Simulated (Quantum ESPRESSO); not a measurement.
# CdF2 (invented, CdI2 type): band edges, effective masses and transport

Aim: where do the bands of CdF2 (invented, CdI2 type) have their extrema, how heavy are electrons and holes, and what Seebeck coefficient follows?

Program: Quantum ESPRESSO 7.5. Level of theory: DFT PBE, scalar-relativistic, plane waves, GBRV ultrasoft pseudopotentials. Results are calculated unless marked as measured.

### Step 1. The starting structure

The structure is trigonal, space group P-3m1 (No. 164). The conventional cell has a = 3.224 Å, b = 3.224 Å, c = 5.533 Å, α = 90.00°, β = 90.00°, γ = 120.00°. Nearest to Cd lie 6 F at 2.28 Å. Nearest to F lie 3 Cd at 2.28 Å. Farther neighbours and most contacts between anions are not listed.

Structure file:

```cif
data_structure
_symmetry_space_group_name_H-M 'P-3m1'
_symmetry_Int_Tables_number 164
_cell_length_a 3.2244
_cell_length_b 3.2244
_cell_length_c 5.5327
_cell_angle_alpha 90.000
_cell_angle_beta 90.000
_cell_angle_gamma 120.000
_cell_volume 49.82
loop_
_atom_site_label
_atom_site_type_symbol
_atom_site_symmetry_multiplicity
_atom_site_Wyckoff_symbol
_atom_site_fract_x
_atom_site_fract_y
_atom_site_fract_z
_atom_site_occupancy
Cd1 Cd 1 a 0.00000 0.00000 0.00000 1
F1 F 2 d 0.33333 0.66667 0.23792 1
```

### Step 2. A first look on a coarse mesh

A cheap first run: it tells metal from semiconductor and sets the mesh and the occupations of what follows.

probe.in

```
&control
   calculation = 'scf'
   prefix = 'x'
   outdir = './tmp'
   pseudo_dir = './pseudo'
   tprnfor = .true.
   tstress = .true.
   verbosity = 'high'
/
&system
   ibrav = 0
   nat = 3
   ntyp = 2
   ecutwfc = 45.0
   ecutrho = 270.0
   occupations = 'smearing'
   smearing = 'gaussian'
   degauss = 0.01
/
&electrons
   conv_thr = 1.0d-07
   mixing_beta = 0.7
   electron_maxstep = 100
/
ATOMIC_SPECIES
 Cd    112.4140  Cd.upf
 F      18.9984  F.upf
CELL_PARAMETERS angstrom
     3.224408329    0.000000000    0.000000000
    -1.612204165    2.792419525    0.000000000
     0.000000000    0.000000000    5.532720000
ATOMIC_POSITIONS crystal
 Cd     0.000000000   0.000000000   0.000000000
 F      0.333333333   0.666666667   0.237923000
 F      0.666666667   0.333333333   0.762077000
K_POINTS automatic
 6 6 4 0 0 0
```

Launch:

```sh
$ OMP_NUM_THREADS=1 mpirun -n 4 pw.x -nk 4 -in probe.in > probe.out
```

What it wrote:

```text
Program PWSCF v.7.5

     This program is part of the open-source Quantum ESPRESSO suite
     for quantum simulation of materials; please cite
         "P. Giannozzi et al., J. Phys.:Condens. Matter 21 395502 (2009);
         "P. Giannozzi et al., J. Phys.:Condens. Matter 29 465901 (2017);
         "P. Giannozzi et al., J. Chem. Phys. 152 154105 (2020);
     in publications or presentations arising from this work. More details at

     Message from routine setup:
     using ibrav=0 with symmetry is DISCOURAGED, use correct ibrav instead

     G-vector sticks info
     --------------------
     sticks:   dense  smooth     PW     G-vecs:    dense   smooth      PW
     Sum         685     451    151                25195    13623    2323

     Using Slab Decomposition

     bravais-lattice index     =            0
     lattice parameter (alat)  =       6.0932  a.u.
     unit-cell volume          =     336.1754 (a.u.)^3
     number of atoms/cell      =            3
     number of atomic types    =            2
     number of electrons       =        26.00
     number of Kohn-Sham states=           17
     kinetic-energy cutoff     =      45.0000  Ry
     charge density cutoff     =     270.0000  Ry
     scf convergence threshold =      1.0E-07
     mixing beta               =       0.7000
     number of iterations used =            8  plain     mixing
     Exchange-correlation=  SLA  PW   PBX  PBC
                           (   1   4   3   4   0   0   0)

     celldm(1)=   6.093249  celldm(2)=   0.000000  celldm(3)=   0.000000
     celldm(4)=   0.000000  celldm(5)=   0.000000  celldm(6)=   0.000000

     crystal axes: (cart. coord. in units of alat)
               a(1) = (   1.000000   0.000000   0.000000 )
               a(2) = (  -0.500000   0.866025   0.000000 )
               a(3) = (   0.000000   0.000000   1.715887 )

     reciprocal axes: (cart. coord. in units 2 pi/alat)
               b(1) = (  1.000000  0.577350 -0.000000 )
               b(2) = (  0.000000  1.154701  0.000000 )
               b(3) = (  0.000000 -0.000000  0.582789 )

     PseudoPot. # 1 for Cd read from file:
     ./pseudo/Cd.upf
     Pseudo is Ultrasoft + core correction, Zval = 12.0
     Using radial grid of  889 points,  6 beta functions with:
                l(1) =   0
                l(2) =   0
                l(3) =   1
                l(4) =   1
                l(5) =   2
                l(6) =   2
     Q(r) pseudized with  6 coefficients,  rinner =    1.000   1.000   1.000
                                                       1.000   1.000

     PseudoPot. # 2 for F  read from file:
     ./pseudo/F.upf
     Pseudo is Ultrasoft, Zval =  7.0
     Using radial grid of  799 points,  4 beta functions with:
                l(1) =   0
                l(2) =   0
                l(3) =   1
                l(4) =   1
     Q(r) pseudized with  8 coefficients,  rinner =    0.950   0.950   0.950

     atomic species   valence    mass     pseudopotential
     Cd               12.00   112.41400     Cd( 1.00)
     F                 7.00    18.99840     F ( 1.00)

     12 Sym. Ops., with inversion, found

                                    s                        frac. trans.

      isym =  1     identity

 cryst.   s( 1) = (     1          0          0      )
                  (     0          1          0      )
                  (     0          0          1      )

 cart.    s( 1) = (  1.0000000  0.0000000  0.0000000 )
                  (  0.0000000  1.0000000  0.0000000 )
                  (  0.0000000  0.0000000  1.0000000 )

      isym =  2     180 deg rotation - cart. axis [1,0,0]

 cryst.   s( 2) = (     1          0          0      )
                  (    -1         -1          0      )
                  (     0          0         -1      )

 cart.    s( 2) = (  1.0000000  0.0000000  0.0000000 )
                  (  0.0000000 -1.0000000  0.0000000 )
                  (  0.0000000  0.0000000 -1.0000000 )

      isym =  3     120 deg rotation - cryst. axis [0,0,1]

 cryst.   s( 3) = (     0          1          0      )
                  (    -1         -1          0      )
                  (     0          0          1      )

 cart.    s( 3) = ( -0.5000000 -0.8660254  0.0000000 )
                  (  0.8660254 -0.5000000  0.0000000 )
                  (  0.0000000  0.0000000  1.0000000 )

      isym =  4     120 deg rotation - cryst. axis [0,0,-1]

 cryst.   s( 4) = (    -1         -1          0      )
                  (     1          0          0      )
                  (     0          0          1      )

 cart.    s( 4) = ( -0.5000000  0.8660254  0.0000000 )
                  ( -0.8660254 -0.5000000  0.0000000 )
                  (  0.0000000  0.0000000  1.0000000 )

      isym =  5     180 deg rotation - cryst. axis [0,1,0]

 cryst.   s( 5) = (    -1         -1          0      )
[...]
cart.    s( 5) = ( -0.5000000 -0.8660254  0.0000000 )
[...]
isym =  6     180 deg rotation - cryst. axis [1,1,0]

 cryst.   s( 6) = (     0          1          0      )
[...]
cart.    s( 6) = ( -0.5000000  0.8660254  0.0000000 )
[...]
isym =  7     inversion

 cryst.   s( 7) = (    -1          0          0      )
[...]
cart.    s( 7) = ( -1.0000000 -0.0000000  0.0000000 )
[...]
isym =  8     inv. 180 deg rotation - cart. axis [1,0,0]

 cryst.   s( 8) = (    -1          0          0      )
[...]
cart.    s( 8) = ( -1.0000000 -0.0000000  0.0000000 )
[...]
isym =  9     inv. 120 deg rotation - cryst. axis [0,0,1]

 cryst.   s( 9) = (     0         -1          0      )
[...]
cart.    s( 9) = (  0.5000000  0.8660254  0.0000000 )
[...]
isym = 10     inv. 120 deg rotation - cryst. axis [0,0,-1]

 cryst.   s(10) = (     1          1          0      )
[...]
cart.    s(10) = (  0.5000000 -0.8660254  0.0000000 )
[...]
isym = 11     inv. 180 deg rotation - cryst. axis [0,1,0]

 cryst.   s(11) = (     1          1          0      )
                  (     0         -1          0      )
                  (     0          0          1      )

 cart.    s(11) = (  0.5000000  0.8660254  0.0000000 )
                  (  0.8660254 -0.5000000  0.0000000 )
                  (  0.0000000  0.0000000  1.0000000 )

      isym = 12     inv. 180 deg rotation - cryst. axis [1,1,0]

 cryst.   s(12) = (     0         -1          0      )
[...]
occupation numbers
[...]
k = 0.0000-0.5774 0.1457 (  1702 PWs)   bands (ev):

[...]
occupation numbers
[...]
k = 0.0000-0.5774-0.2914 (  1696 PWs)   bands (ev):

[...]
occupation numbers
[...]
k = 0.1667 0.2887 0.0000 (  1727 PWs)   bands (ev):

[...]
occupation numbers
[...]
k = 0.1667 0.2887 0.1457 (  1716 PWs)   bands (ev):

[...]
occupation numbers
[...]
k = 0.1667 0.2887-0.2914 (  1730 PWs)   bands (ev):

[...]
occupation numbers
[...]
k = 0.1667 0.4811 0.0000 (  1704 PWs)   bands (ev):

[...]
occupation numbers
[...]
k = 0.1667 0.4811 0.1457 (  1708 PWs)   bands (ev):

[...]
occupation numbers
[...]
k = 0.1667 0.4811-0.2914 (  1696 PWs)   bands (ev):

[...]
occupation numbers
[...]
k = 0.3333 0.5774 0.0000 (  1716 PWs)   bands (ev):

[...]
occupation numbers
[...]
k = 0.3333 0.5774 0.1457 (  1710 PWs)   bands (ev):

[...]
occupation numbers
[...]
k = 0.3333 0.5774-0.2914 (  1704 PWs)   bands (ev):

[...]
14.0534

     occupation numbers
[...]
0.0000

          k = 0.0000 0.1925-0.1457 (  1724 PWs)   bands (ev):

[...]
16.0544

     occupation numbers
[...]
0.0000

          k = 0.0000 0.3849-0.1457 (  1716 PWs)   bands (ev):

   -18.5146 -18.4394  -4.1234  -3.7012  -3.5317  -3.3062  -3.1520  -1.1530
    -0.3427   0.0819   0.2588   1.2586   1.3865   7.2186  11.8357  12.5554
    15.7905

     occupation numbers
     1.0000   1.0000   1.0000   1.0000   1.0000   1.0000   1.0000   1.0000
     1.0000   1.0000   1.0000   1.0000   1.0000   0.0000   0.0000   0.0000
     0.0000

          k =-0.1667 0.4811-0.1457 (  1708 PWs)   bands (ev):

   -18.4489 -18.4305  -3.9680  -3.7371  -3.5793  -3.2786  -3.0644  -0.9849
    -0.6076  -0.0298   0.0895   1.2035   1.3002   8.4880  10.8787  13.6098
    14.0217

     occupation numbers
     1.0000   1.0000   1.0000   1.0000   1.0000   1.0000   1.0000   1.0000
     1.0000   1.0000   1.0000   1.0000   1.0000   0.0000   0.0000   0.0000
     0.0000

     the Fermi energy is     2.5535 ev

!    total energy              =    -212.07192059 Ry
     estimated scf accuracy    <       0.00000008 Ry
     smearing contrib. (-TS)   =      -0.00000000 Ry
     internal energy E=F+TS    =    -212.07192059 Ry

     The total energy is F=E-TS. E is the sum of the following terms:
     one-electron contribution =    -106.83585090 Ry
     hartree contribution      =      72.36815032 Ry
     xc contribution           =     -58.15529348 Ry
     ewald contribution        =    -119.44892653 Ry

     convergence has been achieved in   6 iterations

     negative rho (up, down):  2.392E-02 0.000E+00

     Forces acting on atoms (cartesian axes, Ry/au):

     atom    1 type  1   force =     0.00000000   -0.00000000    0.00000000
     atom    2 type  2   force =     0.00000000   -0.00000000   -0.02835435
     atom    3 type  2   force =     0.00000000   -0.00000000    0.02835435
     The non-local contrib.  to forces
     atom    1 type  1   force =    -0.00000000    0.00000000    0.00000000
     atom    2 type  2   force =     0.00000000   -0.00000000   -1.01019585
     atom    3 type  2   force =     0.00000000    0.00000000    1.01019585
     The ionic contribution  to forces
     atom    1 type  1   force =    -0.00000000   -0.00000000   -0.00000000
     atom    2 type  2   force =     0.00000001   -0.00000000   13.83207237
     atom    3 type  2   force =    -0.00000001    0.00000000  -13.83207237
     The local contribution  to forces
     atom    1 type  1   force =     0.00000000   -0.00000000    0.00000000
     atom    2 type  2   force =     0.00000020   -0.00000012  -12.85032630
     atom    3 type  2   force =    -0.00000020    0.00000012   12.85032630
     The core correction contribution to forces
     atom    1 type  1   force =    -0.00000000    0.00000000   -0.00000000
     atom    2 type  2   force =     0.00000000    0.00000000    0.00000000
     atom    3 type  2   force =     0.00000000    0.00000000    0.00000000
     The Hubbard contrib.    to forces
     atom    1 type  1   force =     0.00000000    0.00000000    0.00000000
     atom    2 type  2   force =     0.00000000    0.00000000    0.00000000
     atom    3 type  2   force =     0.00000000    0.00000000    0.00000000
     The SCF correction term to forces
     atom    1 type  1   force =    -0.00000000    0.00000000   -0.00000000
     atom    2 type  2   force =    -0.00000000    0.00000000    0.00009543
     atom    3 type  2   force =     0.00000000   -0.00000000   -0.00009543

     Total force =     0.040099     Total SCF correction =     0.000135

     Computing stress (Cartesian axis) and pressure

     negative rho (up, down):  2.392E-02 0.000E+00
          total   stress  (Ry/bohr**3)                   (kbar)     P=       25.62
   0.00047415   0.00000000   0.00000000           69.75        0.00        0.00
   0.00000000   0.00047415  -0.00000000            0.00       69.75       -0.00
   0.00000000  -0.00000000  -0.00042573            0.00       -0.00      -62.63

     kinetic stress (kbar)  18588.38      0.00     -0.00
                                0.00  18588.38     -0.00
                                0.00      0.00  18645.95

     local   stress (kbar) -19924.01      0.00     -0.00
                                0.00 -19924.01      0.00
                               -0.00      0.00  23740.85

     nonloc. stress (kbar)   -622.98     -0.00      0.00
                               -0.00   -622.98     -0.00
                                0.00     -0.00   -630.74

     hartree stress (kbar)  16776.73     -0.00     -0.00
                               -0.00  16776.73      0.00
                               -0.00      0.00  -1886.30

     exc-cor stress (kbar)   5099.99     -0.00      0.00
                               -0.00   5099.99      0.00
                                0.00      0.00   5093.46

     corecor stress (kbar) -10818.26      0.00      0.00
                                0.00 -10818.26     -0.00
                                0.00     -0.00 -10817.09

     ewald   stress (kbar)  -9030.11     -0.00      0.00
                               -0.00  -9030.11     -0.00
                                0.00     -0.00 -34208.75

     hubbard stress (kbar)      0.00      0.00      0.00
                                0.00      0.00      0.00
                                0.00      0.00      0.00

     DFT-D   stress (kbar)      0.00      0.00      0.00
[...]
XDM     stress (kbar)      0.00      0.00      0.00
[...]
dft-nl  stress (kbar)      0.00      0.00      0.00
                                0.00      0.00      0.00
                                0.00      0.00      0.00

     TS-vdW  stress (kbar)      0.00      0.00      0.00
                                0.00      0.00      0.00
                                0.00      0.00      0.00

     MDB     stress (kbar)      0.00      0.00      0.00
                                0.00      0.00      0.00
                                0.00      0.00      0.00

     3D-RISM stress (kbar)      0.00      0.00      0.00
                                0.00      0.00      0.00
                                0.00      0.00      0.00

     Writing all to output data dir ./tmp/x.save/ :
     XML data file, charge density, pseudopotentials, collected wavefunctions

   JOB DONE.
```

It took 2.8 s on 4 MPI ranks of Arm Neoverse V2, shared host; peak memory 0.08 GiB; 11 s of CPU time.

A gap read on the k-mesh alone can miss the band edges.

Numbers from this step:

* free energy: -2885.3855 eV
* energy per atom: -961.7952 eV
* volume per atom: 16.61 Å³
* pressure: 2.562 GPa
* gap on the ground-state mesh: 3.166 eV

Force by atom:

| atom | x (eV/Å) | y (eV/Å) | z (eV/Å) | size |
| --- | --- | --- | --- | --- |
| Cd1 | 0.000 | 0.000 | 0.000 | 0.000 |
| F2 | 0.000 | 0.000 | -0.729 | 0.729 |
| F3 | 0.000 | 0.000 | 0.729 | 0.729 |

The cell starts compressed (2.6 GPa), and the mesh shows a gap of 3.17 eV.

[end of part 1 of 6]

[Launcher and loader lines and one remark on files are left out of these logs.]

[Logs are printed without paths, hosts, clocks, repeated set-up lines and the standing remarks that a program may print on its own settings, such as how far it seeks lower states.]

[Hosts, paths, dates, database ids (printed as entryN), source tags and the programs' standing remarks are cut or masked in the printed files.]
